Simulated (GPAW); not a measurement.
## InAs (honeycomb monolayer): changed settings of a GW run in GPAW

A base run on InAs (honeycomb monolayer), then changed inputs.

Main program and level: GPAW 26.7.0; PBE and many-body steps on it, plane waves.

**1. The structure**

The cell holds 2 atoms: 1 In and 1 As. Its edges and angles: a = 4.350 Å, b = 4.350 Å, c = 11.400 Å, α = 90.0°, β = 90.0°, γ = 120.0°. Vacuum lies along c.

Coordinates:

```
In As
1.0
     4.34996    0.00000    0.00000
    -2.17498    3.76718    0.00000
     0.00000    0.00000   11.40000
In As
1 1
Direct
  0.33333 0.66667 0.47063
  0.66667 0.33333 0.52939
```

The structure was relaxed with PBE. The runs that relaxed it are not among those shown.

**2. Base**

This step: GPAW 26.7.0; G0W0 on PBE, plane waves, PAW.

G0W0 replaces the xc potential by the self-energy, built once from these orbitals. Only a window of levels is corrected, while the sums run over the empty bands that the input names.

run.py reads:

```python
import json
import numpy as np
from gpaw.mpi import world
from gpaw.response.g0w0 import G0W0

gw = G0W0('full.gpw',
    filename='gw',
    kpts=[0],
    bands=(7, 11),
    ecut=24,
    nbands=49,
    truncation='2D',
    integrate_gamma='sphere',
    q0_correction=True,
    frequencies={'type': 'nonlinear', 'domega0': 0.15, 'omega2': 15.0},
    eta=0.1,
    nblocksmax=True)
gw.calculate()
res = {mode: {k: v for k, v in r.items() if k != 'sigma_eskwn'}
       for mode, r in gw.all_results.items()}

if world.rank == 0:
    with open('result.json', 'w') as f:
        json.dump(res, f, default=lambda x: x.tolist())
```

Command:

```bash
mpirun -n 4 gpaw python run.py
```

Numbers of over 12 decimals in the logs are rounded to 6 here.

What it wrote:

```text
Using integrator: PointIntegrator
NonLinearFrequencyDescriptor(from 0.000 to 36.387 eV, 122 points)
Nonperiodic BCs:  [False False  True]
Using integrator: PointIntegrator
NonLinearFrequencyDescriptor(from 0.000 to 36.387 eV, 122 points)
Nonperiodic BCs:  [False False  True]
Applying analytical 2D correction to W:
    Evaluating Gamma point contribution to W on a 17x17x1 grid
  ___  _ _ _
 |   || | | |
 | | || | | |
 |__ ||_____|
 |___|

BZ k-points: Symmetries present (total): 6

  [... matrices ...]
36 k-points: 6 x 6 x 1 Monkhorst-Pack grid + [1/12,1/12,0.000000]
7 k-points in the irreducible part of the Brillouin zone
       k-points in crystal coordinates                weights
   0:     0.00000000    0.00000000    0.00000000          1/36
   1:     0.16666667    0.00000000    0.00000000          6/36
   2:     0.33333333   -0.16666667    0.00000000          6/36
   3:     0.33333333    0.00000000    0.00000000          6/36
   4:     0.33333333    0.33333333    0.00000000          2/36
   5:     0.50000000    0.33333333    0.00000000         12/36
   6:     0.50000000    0.50000000    0.00000000          3/36

Distributing spins, k-points and bands (1 x 1 x 4) over 1 process
Number of blocks: 4

Quasi particle states:
k-points (IBZ indices): [0]
Band range: (7, 11)
  [... matrices ...]
Computational parameters:
Plane wave cut-off: 24 eV
Number of bands: 49
Coulomb cutoff: 2D
Broadening: 0.1 eV

fxc modes: GW
Kernel: RPA
Using full-frequency real axis integration
Summing all q:

Calculating screened Coulomb potential
2D Coulomb truncation
NonLinearFrequencyDescriptor(from 0.000 to 36.387 eV, 122 points)
Removing empty qpoint cache files...

Calculating chi0 body with:
    Ground state adapter containing:
    Number of spins: 1
    Number of kpoints: 36
    Number of irreducible kpoints: 7
    Number of completely occupied states: 9
    Number of partially occupied states: 9
    Occupied states memory: 4.4296875 M / cpu

    Linear response parametrization:
    q_c: [1.3877787807814457e-17, 1.3877787807814457e-17, 0.0]
    Number of frequency points: 122
    Planewave cutoff: 24.0
    Number of bands: 49
    Number of planewaves: 51
    Broadening (eta): 0.1
    comm.size: 4
    kncomm.size: 1
    blockcomm.size: 4

    Memory estimate of potentially large arrays:
        chi0_wGG: 1.210487 M / cpu
Integrating chi0 body.

Symmetries of q_c:
    Direct symmetries (Uq -> q): 6
    Indirect symmetries (TUq -> q): 6
In total 12 allowed symmetries.

  [... matrices ...]
7 groups of equivalent kpoints. 80.555556% reduction.

Integral kind: spectral function
Integrating chi0 head and wings.

Symmetries of q_c:
    Direct symmetries (Uq -> q): 6
    Indirect symmetries (TUq -> q): 6
In total 12 allowed symmetries.

  [... matrices ...]
7 groups of equivalent kpoints. 80.555556% reduction.

Integral kind: spectral function wings

Calculating chi0 body with:
    Ground state adapter containing:
    Number of spins: 1
    Number of kpoints: 36
    Number of irreducible kpoints: 7
    Number of completely occupied states: 9
    Number of partially occupied states: 9
    Occupied states memory: 4.4296875 M / cpu

[... the further q-points ...]

Results:
f:      Occupation numbers
eps:     KS-eigenvalues [eV]
vxc:     KS vxc [eV]
exx:     Exact exchange [eV]
sigma:   Self-energies [eV]
dsigma:  Self-energy derivatives
Z:       Renormalization factors
qp:      QP-energies [eV]

k-point 0 (0): (0.000, 0.000, 0.000)                GW
band       f     eps     vxc     exx   sigma  dsigma       Z      qp
                                                                   GW
   7   1.000  -2.245 -14.487 -16.015   1.629  -0.464   0.683  -2.176
   8   1.000  -2.245 -14.487 -16.015   1.629  -0.464   0.683  -2.176
   9   0.000  -1.425 -12.837  -9.749  -1.788  -0.472   0.679  -0.542
  10   0.000   1.019  -6.618  -3.760  -2.264  -0.489   0.671   1.418
```

It took 19 s on 4 MPI ranks of Arm Neoverse V1, shared host; peak memory 1.5 GiB; 76 s of CPU time.

This step gave:

```yaml
g0w0_gap_on_the_points_computed: 1.634 eV
least_direct_g0w0_gap_on_the_computed_points: 1.634 eV
z_at_the_valence_top: 0.6830
z_at_the_conduction_bottom: 0.6793
starting_gap_on_the_mesh: 0.8197 eV
k_of_the_valence_top: 0, 0, 0
k_of_the_conduction_bottom: 0, 0, 0
```

The gap on the mesh goes from 0.82 eV to 1.63 eV, a correction of +0.81 eV.

**3. Correction for sheets without truncation**

run.py: that of step 2 with these lines changed.

```diff
@@ -9,5 +9,4 @@
     bands=(7, 11),
-    ecut=24,
-    nbands=49,
-    truncation='2D',
+    ecut=32,
+    nbands=76,
     integrate_gamma='sphere',
```

Command:

```bash
mpirun -n 4 gpaw python run.py
```

What it wrote:

```text
Using integrator: PointIntegrator
NonLinearFrequencyDescriptor(from 0.000 to 45.173 eV, 135 points)
Nonperiodic BCs:  [False False  True]
Using integrator: PointIntegrator
NonLinearFrequencyDescriptor(from 0.000 to 45.173 eV, 135 points)
Nonperiodic BCs:  [False False  True]

--- the script ended with ---
AssertionError
```

Elapsed: 13 s, on 4 MPI ranks; peak memory 0.72 GiB.

The run stopped with an error after 13 s.

The fault put into this input: correction for sheets without truncation.

**4. Side by side**

Times are wall times on 4 MPI ranks of Arm Neoverse V1, shared host, good to a factor of about two.

| run | mesh | bands | screening cutoff (eV) | DFT gap (eV) | gap on the mesh (eV) | direct (eV) | time |
| --- | --- | --- | --- | --- | --- | --- | --- |
| base | 6×6×1 | 49 | 24 | 0.820 | 1.634 | 1.634 | 19 s |

**5. What came out**

| Property | Result |
| --- | --- |
| base | 1.634 eV |
| known limits | not at the basis limit; no spin-orbit coupling |

What this shows: Bands and cutoff are finite, so the gap is not at the basis limit. The miss can reach some tenths of an eV and take either sign; the mesh is an error of its own. These stock PAW sets were not made for GW; the filled d or f shell of As lies in the frozen core, which bears on start and correction. In the G0W0 run levels were corrected at 1 k point alone, so a gap called «on the mesh» is the least over those, and an edge elsewhere would be missed. Mesh or cutoff lie under what a gap needs, so these runs test behaviour and cost; their gaps are not to be quoted. The many-body steps are scalar-relativistic: spin-orbit coupling is not in them.

[Paths, hosts, dates, memory and timing lines, banners, echoed tables and standing remarks are left out of the program output.]

[Logs are printed without paths, hosts, clocks, repeated set-up lines and the standing remarks that a program may print on its own settings, such as how far it seeks lower states.]

[Runs of the session that timed out or met a known fault of the program may be left out.]

[Hosts, paths, dates, database ids (printed as entryN), source tags and the programs' standing remarks are cut or masked in the printed files.]
